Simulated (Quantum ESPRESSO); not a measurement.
## AlGaAs2 (P-4m2): zone-centre phonons

Which modes does AlGaAs2 (P-4m2) have at the zone centre?

Main program and level: Quantum ESPRESSO 7.5; DFT LDA, scalar-relativistic, plane waves, GBRV ultrasoft pseudopotentials.

The structure was built from a prototype and need not be the compound's stable phase.

## 1. Starting point

It takes space group P-4m2 (No. 115, tetragonal). Conventional cell: a = 3.999 Å, b = 3.999 Å, c = 5.655 Å, α = 90.00°, β = 90.00°, γ = 90.00°. Nearest to Al lie 4 As at 2.45 Å. As has 2 Ga at 2.45 Å and 2 Al at 2.45 Å nearest. Ga has 4 As at 2.45 Å nearest. Farther neighbours are not listed.

Structure file:

```
Al As Ga
1.0
     3.99869    0.00000    0.00000
     0.00000    3.99869    0.00000
     0.00000    0.00000    5.65500
Al As Ga
1 2 1
Direct
  0.00000 0.00000 0.00000
  0.50000 0.00000 0.25000
  0.00000 0.50000 0.75000
  0.50000 0.50000 0.50000
```

## 2. A first look

A cheap run with smearing and empty bands tells whether the crystal has a gap, which decides between fixed occupations and smearing later on.

Contents of probe.in:

```
 &control
    calculation='scf',
    prefix='x',
    outdir='./tmp',
    pseudo_dir='./pseudo',
    tprnfor=.true.,
    tstress=.true.,
    verbosity='high',
 /
 &system
    ibrav=6,
    celldm(1)=7.55642678,
    celldm(3)=1.41421356,
    nat=4,
    ntyp=3,
    ecutwfc=50.0,
    ecutrho=300.0,
    occupations='smearing',
    smearing='gaussian',
    degauss=0.01,
 /
 &electrons
    conv_thr=1.0d-07,
    mixing_beta=0.7,
    electron_maxstep=100,
 /
ATOMIC_SPECIES
 Al     26.9815  Al.upf
 As     74.9216  As.upf
 Ga     69.7230  Ga.upf
ATOMIC_POSITIONS crystal
 Al     0.000000000   0.000000000   0.000000000
 As     0.500000000   0.000000000   0.250000000
 As     0.000000000   0.500000000   0.750000000
 Ga     0.500000000   0.500000000   0.500000000
K_POINTS automatic
 4 4 4 0 0 0
```

Started as:

```
$ OMP_NUM_THREADS=1 mpirun -n 4 pw.x -nk 4 -in probe.in > probe.out
```

The log of the run:

```text
[banners, grids, parts of the stress and lines that vanish by symmetry left out]
Program PWSCF v.7.5
     bravais-lattice index     =            6
     lattice parameter (alat)  =       7.5564  a.u.
[...]
kinetic-energy cutoff     =      50.0000  Ry
     charge density cutoff     =     300.0000  Ry
     scf convergence threshold =      1.0E-07
[...]
Exchange-correlation=  SLA  PZ   NOGX NOGC
                           (   1   1   0   0   0   0   0)
[...]
8 Sym. Ops. (no inversion) found
[...]
(     0          1          0      )
                  (     0          0          1      )
[...]
(  0.0000000  1.0000000  0.0000000 )
                  (  0.0000000  0.0000000  1.0000000 )
[...]
(     0         -1          0      )
                  (     0          0          1      )
[...]
(     0          0         -1      )
[...]
( -1.0000000  0.0000000  0.0000000 )
                  (  0.0000000  0.0000000 -1.0000000 )
[...]
number of k points=    18  Gaussian smearing, width (Ry)=  0.0100
[...]
End of self-consistent calculation
[...]
the Fermi energy is     6.2871 ev
!    total energy              =    -501.33598117 Ry
[...]
convergence has been achieved in   9 iterations
[...]
atom    1 type  1   force =     0.00000000    0.00000000    0.00000000
     atom    2 type  2   force =     0.00000000    0.00000000   -0.00054227
     atom    3 type  2   force =     0.00000000    0.00000000    0.00054227
     atom    4 type  3   force =     0.00000000    0.00000000    0.00000000
[...]
Total force =     0.000767     Total SCF correction =     0.000039
[...]
total   stress  (Ry/bohr**3)                   (kbar)     P=       -9.48
[...]
XML data file, charge density, pseudopotentials, collected wavefunctions

   JOB DONE.
```

Elapsed: 11 s, on 4 MPI ranks of Intel Xeon at 2.70GHz, shared host; 44 s of CPU time.

This step gave:

```yaml
volume_per_atom: 22.61 Å³
pressure: -0.9477 GPa
gap_on_the_k_mesh: 0.9138 eV
```

A gap of 0.91 eV opens on this mesh, so the crystal is taken as an insulator; the start stands at -0.95 GPa.

## 3. Relaxing the cell and atoms

The relaxation runs at a cutoff a fifth above that of the response, since stress converges more slowly with the basis than frequencies do. Forces and stress are brought to rest with tight thresholds.

Contents of relax.in:

```
 &control
    calculation='vc-relax',
    prefix='x',
    outdir='./tmp',
    pseudo_dir='./pseudo',
    tprnfor=.true.,
    tstress=.true.,
    forc_conv_thr=2.0d-05,
    etot_conv_thr=1.0d-07,
    nstep=40,
 /
 &system
    ibrav=6,
    celldm(1)=7.55642678,
    celldm(3)=1.41421356,
    nat=4,
    ntyp=3,
    ecutwfc=60,
    ecutrho=360.0,
    occupations='fixed',
    nbnd=18,
 /
 &electrons
    conv_thr=1.0d-11,
    mixing_beta=0.7,
    electron_maxstep=100,
 /
 &ions
 /
 &cell
    press_conv_thr=0.2,
 /
ATOMIC_SPECIES
 Al     26.9815  Al.upf
 As     74.9216  As.upf
 Ga     69.7230  Ga.upf
ATOMIC_POSITIONS crystal
 Al     0.000000000   0.000000000   0.000000000
 As     0.500000000   0.000000000   0.250000000
 As     0.000000000   0.500000000   0.750000000
 Ga     0.500000000   0.500000000   0.500000000
K_POINTS automatic
 6 6 4 0 0 0
```

Started as:

```
$ OMP_NUM_THREADS=1 mpirun -n 4 pw.x -nk 4 -in relax.in > relax.out
```

The log of the run:

```text
[banners, grids, parts of the stress and lines that vanish by symmetry left out]
[banner, memory and clock lines left out]
Program PWSCF v.7.5

[...]
kinetic-energy cutoff     =      60.0000  Ry
     charge density cutoff     =     360.0000  Ry
     scf convergence threshold =      1.0E-11
[...]
energy convergence thresh.=      1.0E-07
     force convergence thresh. =      2.0E-05
     press convergence thresh. =      2.0E-01
     Exchange-correlation=  SLA  PZ   NOGX NOGC
                           (   1   1   0   0   0   0   0)
[...]
8 Sym. Ops. (no inversion) found
[...]
number of k points=    30
[...]
End of self-consistent calculation
[...]
highest occupied, lowest unoccupied level (ev):     5.8107    6.7331
!    total energy              =    -501.34359867 Ry
[...]
convergence has been achieved in  13 iterations
[...]
atom    1 type  1   force =     0.00000000    0.00000000    0.00000000
     atom    2 type  2   force =     0.00000000    0.00000000    0.00006928
     atom    3 type  2   force =     0.00000000    0.00000000   -0.00006928
     atom    4 type  3   force =     0.00000000    0.00000000    0.00000000
     Total force =     0.000098     Total SCF correction =     0.000004
[...]
total   stress  (Ry/bohr**3)                   (kbar)     P=      -12.15
[...]
number of bfgs steps    =   0
[...]
CELL_PARAMETERS (alat=  7.55642678)
[...]
ATOMIC_POSITIONS (crystal)
Al               0.0000000000        0.0000000000        0.0000000000
As               0.5000000000        0.0000000000        0.2500064830
As               0.0000000000        0.5000000000        0.7499935170
Ga               0.5000000000        0.5000000000        0.5000000000
[...]
New effective cutoffs (rho, wfc):  361.53   60.28
[...]
End of self-consistent calculation
[...]
highest occupied, lowest unoccupied level (ev):     5.8789    6.8394
!    total energy              =    -501.34385328 Ry
[...]
convergence has been achieved in   7 iterations
[...]
atom    1 type  1   force =     0.00000000    0.00000000    0.00000000
     atom    2 type  2   force =     0.00000000    0.00000000    0.00006708
     atom    3 type  2   force =     0.00000000    0.00000000   -0.00006708
     atom    4 type  3   force =     0.00000000    0.00000000    0.00000000
     Total force =     0.000095     Total SCF correction =     0.000002
[...]
total   stress  (Ry/bohr**3)                   (kbar)     P=       -7.78
[...]
number of bfgs steps    =   1
[...]
CELL_PARAMETERS (alat=  7.55642678)
[...]
ATOMIC_POSITIONS (crystal)
[...]
New effective cutoffs (rho, wfc):  364.03   60.70
[...]
End of self-consistent calculation
[...]
highest occupied, lowest unoccupied level (ev):     5.9771    6.9740
!    total energy              =    -501.34401982 Ry
[...]
convergence has been achieved in   9 iterations
[...]
atom    1 type  1   force =     0.00000000    0.00000000    0.00000000
     atom    2 type  2   force =     0.00000000    0.00000000    0.00003742
     atom    3 type  2   force =     0.00000000    0.00000000   -0.00003742
     atom    4 type  3   force =     0.00000000    0.00000000    0.00000000
     Total force =     0.000053     Total SCF correction =     0.000000
[...]
total   stress  (Ry/bohr**3)                   (kbar)     P=       -1.29
[...]
!    total energy              =    -501.34403011 Ry
[...]
convergence has been achieved in   9 iterations
[...]
Total force =     0.000064     Total SCF correction =     0.000000
[...]
total   stress  (Ry/bohr**3)                   (kbar)     P=        0.03
[...]
number of bfgs steps    =   7
[...]
highest occupied, lowest unoccupied level (ev):     5.9918    6.9991
!    total energy              =    -501.34403014 Ry
[...]
convergence has been achieved in   6 iterations
[...]
Total force =     0.000050     Total SCF correction =     0.000001
[...]
total   stress  (Ry/bohr**3)                   (kbar)     P=        0.00
[...]
number of bfgs steps    =   8
[...]
small trust_radius: resetting bfgs history
[...]
New effective cutoffs (rho, wfc):  365.65   60.99
[...]
highest occupied, lowest unoccupied level (ev):     5.9918    6.9991
!    total energy              =    -501.34403014 Ry
[...]
convergence has been achieved in   5 iterations
[...]
Total force =     0.000036     Total SCF correction =     0.000000
[...]
total   stress  (Ry/bohr**3)                   (kbar)     P=        0.00
[...]
number of bfgs steps    =   9
[...]
Message from routine bfgs :: compute_trust_radius:
[...]
small trust_radius: resetting bfgs history
[...]
CELL_PARAMETERS (alat=  7.55642678)
[...]
ATOMIC_POSITIONS (crystal)
[...]
New effective cutoffs (rho, wfc):  365.65   60.99
[...]
End of self-consistent calculation
[...]
highest occupied, lowest unoccupied level (ev):     5.9918    6.9990
!    total energy              =    -501.34403014 Ry
[...]
convergence has been achieved in   5 iterations
[...]
atom    1 type  1   force =     0.00000000    0.00000000    0.00000000
     atom    2 type  2   force =     0.00000000    0.00000000   -0.00001886
     atom    3 type  2   force =     0.00000000    0.00000000    0.00001886
     atom    4 type  3   force =     0.00000000    0.00000000    0.00000000
     Total force =     0.000027     Total SCF correction =     0.000000
[...]
total   stress  (Ry/bohr**3)                   (kbar)     P=        0.00
[...]
bfgs converged in  11 scf cycles and  10 bfgs steps
[...]
End of BFGS Geometry Optimization
     Final enthalpy           =    -501.3440301436 Ry
     File ./tmp/x.bfgs deleted, as requested
[...]
CELL_PARAMETERS (alat=  7.55642678)
[...]
ATOMIC_POSITIONS (crystal)
[...]
As               0.0000000000        0.5000000000        0.7499917428
Ga               0.5000000000        0.5000000000        0.5000000000
[...]
Final scf calculation at the relaxed structure.
[...]
kinetic-energy cutoff     =      60.0000  Ry
     charge density cutoff     =     360.0000  Ry
     scf convergence threshold =      1.0E-13
[...]
press convergence thresh. =      2.0E-01
     Exchange-correlation=  SLA  PZ   NOGX NOGC
                           (   1   1   0   0   0   0   0)
[...]
8 Sym. Ops. (no inversion) found
[...]
number of k points=    30
[...]
c_bands:  1 eigenvalues not converged
     c_bands:  1 eigenvalues not converged
[...]
End of self-consistent calculation
[...]
highest occupied, lowest unoccupied level (ev):     5.9918    6.9991
!    total energy              =    -501.34397931 Ry
[...]
convergence has been achieved in  15 iterations
[...]
atom    1 type  1   force =     0.00000000    0.00000000    0.00000000
     atom    2 type  2   force =     0.00000000    0.00000000   -0.00002043
     atom    3 type  2   force =     0.00000000    0.00000000    0.00002043
     atom    4 type  3   force =     0.00000000    0.00000000    0.00000000
     Total force =     0.000029     Total SCF correction =     0.000000
[...]
total   stress  (Ry/bohr**3)                   (kbar)     P=        0.07
[...]
XML data file, charge density, pseudopotentials, collected wavefunctions
```

It took 3 min on 4 MPI ranks; 12 min of CPU time.

The steps of the relaxation:

```csv
step,energy less that of the first step (eV),largest force (eV/Å),pressure (GPa),volume (Å³)
1,0.0000,0.0018,-1.22,90.42
2,-0.0035,0.0017,-0.78,89.86
3,-0.0057,0.0010,-0.13,89.06
4,-0.0058,0.0003,0.01,88.90
5,-0.0058,0.0001,0.02,88.89
6,-0.0058,0.0004,0.02,88.89
7,-0.0059,0.0009,0.01,88.89
8,-0.0059,0.0012,0.00,88.91
9,-0.0059,0.0009,0.00,88.91
10,-0.0059,0.0007,0.00,88.91
11,-0.0059,0.0005,0.00,88.91
12,-0.0052,0.0005,0.01,88.91
```

```csv
"conventional cell, symmetrised",before,after,change
a (Å),3.999,3.982,-0.4 %
b (Å),3.999,3.982,-0.4 %
c (Å),5.655,5.608,-0.8 %
volume (Å³/atom),22.61,22.23,-1.7 %
```

The relaxed structure:

```
CELL_PARAMETERS angstrom
3.98156 0.00000 0.00000
0.00000 3.98156 0.00000
0.00000 0.00000 5.60840
ATOMIC_POSITIONS crystal
Al 0.00000 0.00000 0.00000
As 0.50000 0.00000 0.25001
As 0.00000 0.50000 0.74999
Ga 0.50000 0.50000 0.50000
```

The last row of the table of steps is pw.x's closing run on a basis chosen anew for the final cell, so its energy can jump.

Read from the output:

```
volume per atom   : 22.23 Å³
pressure          : 0.006667 GPa
gap on the k-mesh : 1.007 eV
```

The volume changes by -1.7 % from the cell with which this run began.

## 4. Self-consistent run for the response

The response is built on this ground state, so it is converged far tighter than an energy would need. With a gap, occupations are fixed, which also allows the response to an electric field.

Contents of scf.in:

```
 &control
    calculation='scf',
    prefix='x',
    outdir='./tmp',
    pseudo_dir='./pseudo',
    tprnfor=.true.,
    tstress=.true.,
 /
 &system
    ibrav=6,
    celldm(1)=7.52406606,
    celldm(3)=1.40859254,
    nat=4,
    ntyp=3,
    ecutwfc=50.0,
    ecutrho=300.0,
    occupations='fixed',
    nbnd=18,
 /
 &electrons
    conv_thr=1.0d-12,
    mixing_beta=0.7,
    electron_maxstep=100,
 /
ATOMIC_SPECIES
 Al     26.9815  Al.upf
 As     74.9216  As.upf
 Ga     69.7230  Ga.upf
ATOMIC_POSITIONS crystal
 Al     0.000000000   0.000000000   0.000000000
 As     0.500000000   0.000000000   0.250008257
 As     0.000000000   0.500000000   0.749991743
 Ga     0.500000000   0.500000000   0.500000000
K_POINTS automatic
 8 8 4 0 0 0
```

Started as:

```
$ OMP_NUM_THREADS=1 mpirun -n 4 pw.x -nk 4 -in scf.in > scf.out
```

The log of the run:

```text
[banners, grids, parts of the stress and lines that vanish by symmetry left out]
[banner, memory and clock lines left out]
Program PWSCF v.7.5

[...]
kinetic-energy cutoff     =      50.0000  Ry
     charge density cutoff     =     300.0000  Ry
     scf convergence threshold =      1.0E-12
[...]
Exchange-correlation=  SLA  PZ   NOGX NOGC
                           (   1   1   0   0   0   0   0)
[...]
8 Sym. Ops. (no inversion) found
[...]
number of k points=    45
[...]
End of self-consistent calculation
[...]
highest occupied, lowest unoccupied level (ev):     5.9899    6.9987
!    total energy              =    -501.34415779 Ry
[...]
convergence has been achieved in  14 iterations
[...]
atom    1 type  1   force =     0.00000000    0.00000000    0.00000000
     atom    2 type  2   force =     0.00000000    0.00000000    0.00003789
     atom    3 type  2   force =     0.00000000    0.00000000   -0.00003789
     atom    4 type  3   force =     0.00000000    0.00000000    0.00000000
     Total force =     0.000054     Total SCF correction =     0.000002
[...]
total   stress  (Ry/bohr**3)                   (kbar)     P=        0.01
[...]
XML data file, charge density, pseudopotentials, collected wavefunctions
```

Wall time 28 s (4 MPI ranks).

This step gave:

```yaml
pressure: 0.001000 GPa
gap_on_the_k_mesh: 1.009 eV
```

The cell stands at 0.0010 GPa, close enough for phonons.

(Continued in part 2 of 3.)

[Host names and launcher messages were left out of these logs when they were recorded.]

[Logs are printed without paths, hosts, clocks, repeated set-up lines and the standing remarks that a program may print on its own settings, such as how far it seeks lower states.]

[Hosts, paths, dates, database ids (printed as entryN), source tags and the programs' standing remarks are cut or masked in the printed files.]
